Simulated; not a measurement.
## GaN (honeycomb monolayer): band gap by G0W0 on PBE

Wanted: the fundamental gap of GaN (honeycomb monolayer) with a many-body correction, and what it costs.

Main program and level: unnamed code; PBE, then G0W0 on it, plane waves, PAW.

Report form: the programs' logs are mostly left out.

### 1. The structure

The cell holds 2 atoms: 1 Ga and 1 N. Its edges and angles: a = 3.207 Å, b = 3.207 Å, c = 23.200 Å, α = 90.0°, β = 90.0°, γ = 120.0°. Vacuum lies along c.

Structure file:

```cif
data_structure
_symmetry_space_group_name_H-M 'P 1'
_symmetry_Int_Tables_number 1
_cell_length_a 3.2066
_cell_length_b 3.2066
_cell_length_c 23.2000
_cell_angle_alpha 90.000
_cell_angle_beta 90.000
_cell_angle_gamma 120.000
_cell_volume 206.59
loop_
_atom_site_label
_atom_site_type_symbol
_atom_site_fract_x
_atom_site_fract_y
_atom_site_fract_z
_atom_site_occupancy
Ga1 Ga 0.33333 0.66667 0.50000 1
N2 N 0.66667 0.33333 0.50000 1
```

The structure was relaxed with PBE-D3(BJ). The runs that relaxed it are not among those shown. The Coulomb interaction is cut off across the vacuum.

### 2. The PBE band structure

The cheap functional maps the bands first; the places of the edges decide which points the dearer methods must see.

This step: DFT, PBE, plane waves, PAW; PAW set soft_1.

Input file input.yaml:

```yaml
crystal:
  lattice:
    - [3.2065914218, 0.0, 0.0]
    - [-1.6032957109, 2.7769896309, 0.0]
    - [0.0, 0.0, 23.2]
  atoms:
    - { symbol: Ga, position: [0.3333333333, 0.6666666667, 0.5] }
    - { symbol: "N", position: [0.6666666667, 0.3333333333, 0.5] }
  periodic: [true, true, false]
kpoints:
  mp_grid: { grid: [9, 9, 1] }
  band_path:
    path:
      - [0, 0, 0]
      - [0.5, 0, 0]
      - [0.3333333333333, 0.3333333333333, 0]
      - [0, 0, 0]
    npoints: 10
hamiltonian:
  xc: pbe
  pseudopotentials: { kind: paw, paw: { folder: soft_1 } }
scf:
  occupations: { method: fermi_dirac, width: 0.02 }
  n_extra_bands: 4
output:
  eigenvalues: true
  write_density: true
  write_potential: true
  elf: true
  volumetric_format: npy
```

On the command line:

```
dft run input.yaml --threads 4 --pin off --max-ram 17510MiB --backend cpu --events-out ev --progress --plain --runs-dir out
```

The job ended after 1.8 s (4 threads of Arm Neoverse V2, shared host; peak memory 0.4 GiB).

This step gave:

```yaml
filled_bands: 9
gap: 2.186 eV
valence_top_at: K
conduction_bottom_at: Γ
least_direct_gap: 2.472 eV
cell_height: 23.2 Å
thickness_between_outer_atoms: 0 Å
ionisation_potential_top_face: 5.292 eV
electron_affinity_top_face: 3.106 eV
```

The gap is indirect, with the least direct gap 0.29 eV higher.

Electronic bands along the path, in eV, zero at the top of the highest nominally filled band:

```csv
point,band 6,band 7,band 8,band 9,band 10,band 11,band 12,band 13
Γ,-12.45,-2.58,-0.29,-0.29,2.19,4.77,5.16,5.92
halfway,-12.09,-3.51,-1.67,-1.26,4.19,5.36,6.47,6.84
M,-11.28,-6.08,-2.08,-0.34,4.78,5.27,8.27,9.25
halfway,-11.11,-5.87,-3.16,-0.19,4.93,6.45,8.54,9.24
K,-10.91,-5.55,-4.26,0.00,5.08,7.42,8.89,9.37
halfway,-11.94,-3.89,-1.92,-1.40,4.77,5.41,6.97,7.16
Γ,-12.45,-2.58,-0.29,-0.29,2.19,4.77,5.16,5.92
```

Valence density in the ca plane at fractional y = 0.333, with atoms of N within 0.2 Å of it. It is the smooth field of the valence electrons, not physical close to the nuclei.

Ten steps, logarithmic in the rise over the least value, from '0' (0.0 e/Å³) to '9' (3.4 e/Å³), each cell a mean:
```
00000000000000000013567653100000000000000000
00000000000000000014689864200000000000000000
00000000000000000024799974200000000000000000
00000000000000000013689864200000000000000000
00000000000000000013467653100000000000000000
00000000000000000012355542100000000000000000
00000000000000000012345432100000000000000000
00000000000000000012355542100000000000000000
```
Columns run along c (16.0 Å, from fractional 0.16 to 0.84 of the cell), rows up along a (3.2 Å). Atoms in or near the plane, at fractional coordinates: N at (0.50, 0.67).

Electrostatic potential energy in the ca plane at fractional y = 0.333, with atoms of N within 0.2 Å of it. With pseudopotentials it is smooth inside the atoms' cores, unlike the true potential.

Ten even steps from '0' (-16 eV) to '9' (0 eV), each cell a mean:
```
99999999999999999999852489999999999999999999
99999999999999999999600059999999999999999999
99999999999999999999400039999999999999999999
99999999999999999999600069999999999999999999
99999999999999999999853479999999999999999999
99999999999999999998642368999999999999999999
99999999999999999998521257899999999999999999
99999999999999999998743468999999999999999999
```
Columns run along c (16.0 Å, from fractional 0.16 to 0.84 of the cell; values clipped at the 3rd and 97th percentile), rows up along a (3.2 Å). Atoms in or near the plane, at fractional coordinates: N at (0.50, 0.67).

### 3. One-shot GW

Now the one-shot GW correction: screening in the RPA, then the self-energy of the levels asked for. This step takes PAW set soft_1 files.

This step: G0W0 on PBE, plane waves, PAW; PAW set soft_1.

input.yaml, the sections that differ from step 2:

```yaml
kpoints:
  mp_grid: { grid: [6, 6, 1] }
scf:
  occupations: { method: fixed }
  convergence: { dr2_threshold: 1.0e-10 }
gw:
  n_empty_bands: 245
  ecut_chi: 65.0
  qp_bands: [v2, c2]
  qp_kpoints: band_edges
  screening: { model: contour_deformation }
# crystal, hamiltonian: as in step 2
# output: removed
```

It took 30 s on 4 threads; peak memory 1.5 GiB; 1.9 min of CPU time.

Numbers from this step:

| Property | Result |
| --- | --- |
| bands summed | 254 |
| plane waves in the screening matrix | 235 |
| q-points in the mesh | 36 |
| G0W0 gap on the mesh | 4.096 eV |
| k of the valence top | 0.3333, 0.3333, 0 |
| k of the conduction bottom | 0, 0, 0 |
| starting gap on the mesh | 2.185 eV |
| Z at the valence top | 0.7339 |
| Z at the conduction bottom | 0.8033 |
| least direct G0W0 gap on the computed points | 4.366 eV |

The gap on the mesh goes from 2.18 eV to 4.10 eV, a correction of +1.91 eV. Between the two edge states, bare exchange in place of the xc potential would open the gap by 7.85 eV, and correlation takes back 5.94 eV.

Limits: finite bands, cutoff and mesh; coarse mesh for a sheet; no spin-orbit coupling. v1 is the top filled band, c1 the lowest empty one. Levels before and after the correction, in eV, zero at the valence-band top of each column:

```csv
,conduction bottom,valence top
Kohn-Sham,2.18,0.00
G0W0,4.10,0.00
```

```csv
,level,occupation,energy (eV)
Kohn-Sham,Γ v2-v1,2,-0.285
Kohn-Sham,Γ c1,0,2.185
Kohn-Sham,Γ c2,0,4.767
Kohn-Sham,(0.333 0.333 0) v2,2,-4.255
Kohn-Sham,(0.333 0.333 0) v1,2,0.000
Kohn-Sham,(0.333 0.333 0) c1,0,5.081
Kohn-Sham,(0.333 0.333 0) c2,0,7.421
G0W0,Γ v2-v1,2,-0.270
G0W0,Γ c1,0,4.096
G0W0,Γ c2,0,6.171
G0W0,(0.333 0.333 0) v2,2,-4.412
G0W0,(0.333 0.333 0) v1,2,0.000
G0W0,(0.333 0.333 0) c1,0,6.888
G0W0,(0.333 0.333 0) c2,0,9.732
```

How the two edges are built up, in eV (the quasiparticle level is the starting level plus Σx plus Σc less Vxc):

```csv
run,edge,start,Σx,Σc,Vxc,Z,QP
G0W0,valence top,-5.29,-21.10,3.13,-17.11,0.73,-6.14
G0W0,conduction bottom,-3.10,-8.60,-2.81,-12.46,0.80,-2.05
```

### 4. What spin-orbit coupling does to the gap

Spin-orbit coupling can split or shift the edges; a non-collinear run measures by how much.

This step: DFT, PBE with spin-orbit coupling, plane waves, PAW; PAW set soft_1.

Input file input.yaml:

```yaml
crystal:
  lattice:
    - [3.2065914218, 0.0, 0.0]
    - [-1.6032957109, 2.7769896309, 0.0]
    - [0.0, 0.0, 23.2]
  atoms:
    - { symbol: Ga, position: [0.3333333333, 0.6666666667, 0.5] }
    - { symbol: "N", position: [0.6666666667, 0.3333333333, 0.5] }
  periodic: [true, true, false]
kpoints:
  mp_grid: { grid: [9, 9, 1] }
  band_path:
    path: [[0.0, 0.0, 0.0], [0.5, 0.0, 0.0], [0.3333333333, 0.3333333333, 0.0]]
    npoints: 1
hamiltonian:
  xc: pbe
  pseudopotentials: { kind: paw_fr, paw: { folder: soft_1 } }
scf:
  occupations: { method: fixed }
  n_extra_bands: 8
magnetization:
  noncollinear: true
  spin_orbit: true
output:
  eigenvalues: true
```

It took 5 s on 4 threads; peak memory 0.8 GiB.

Numbers from this step:

```
gap                             : 2.183 eV
valence top at                  : K
conduction bottom at            : Γ
least direct gap                : 2.467 eV
cell height                     : 23.2 Å
thickness between outer atoms   : 0 Å
ionisation potential (top face) : 5.288 eV
electron affinity (top face)    : 3.105 eV
```

The gap is that of PBE.

With spin-orbit coupling the PBE gap goes from 2.186 eV to 2.183 eV, a change of −0.003 eV, read at the same corners and edge points and on the mesh. Added to the G0W0 gap, 4.096 eV, it gives 4.093 eV.

### 5. What came out

```json
{
  "PBE gap": "2.19 eV, indirect",
  "G0W0 gap on the mesh": "4.10 eV, from k = (0.333, 0.333, 0.000) to k = Γ",
  "with the spin-orbit change": "4.09 eV",
  "GW settings": "6×6×1 mesh, 245 empty bands, screening to 65 eV, PAW set soft_1 files",
  "known limits": "not at the basis limit; coarse mesh for a sheet"
}
```

G0W0 changes the gap by +1.91 eV, from 2.18 eV to 4.10 eV on the mesh: the valence edge shifts by −0.86 eV and the conduction edge by +1.05 eV on the run's own scale; in a sheet such absolute shifts are far from their band limit. Z is 0.73 and 0.80 at the edges, as usual for well-defined quasiparticles. The GW step took 30 s, about 17 times the 1.8 s of the PBE step. The run is at finite bands, cutoff and mesh; with a second rung (110 bands and 36 eV gave 3.99 eV, 254 bands and 65 eV 4.10 eV), a line in one over the bands estimates the limit at 4.17 eV on this mesh. The mesh in the plane is coarse for a sheet; gap and any exciton binding can still move on denser ones.

[Paths, hosts, dates, memory and timing lines, banners, echoed tables and standing remarks are left out of the program output.]

[Logs are printed without paths, hosts, clocks, repeated set-up lines and the standing remarks that a program may print on its own settings, such as how far it seeks lower states.]

[Runs of the session that timed out or met a known fault of the program may be left out.]

[Cells called generated may have been cut or substituted from an entry of the Crystallography Open Database or the Materials Project.]

[Hosts, paths, dates, database ids (printed as entryN), source tags and the programs' standing remarks are cut or masked in the printed files.]
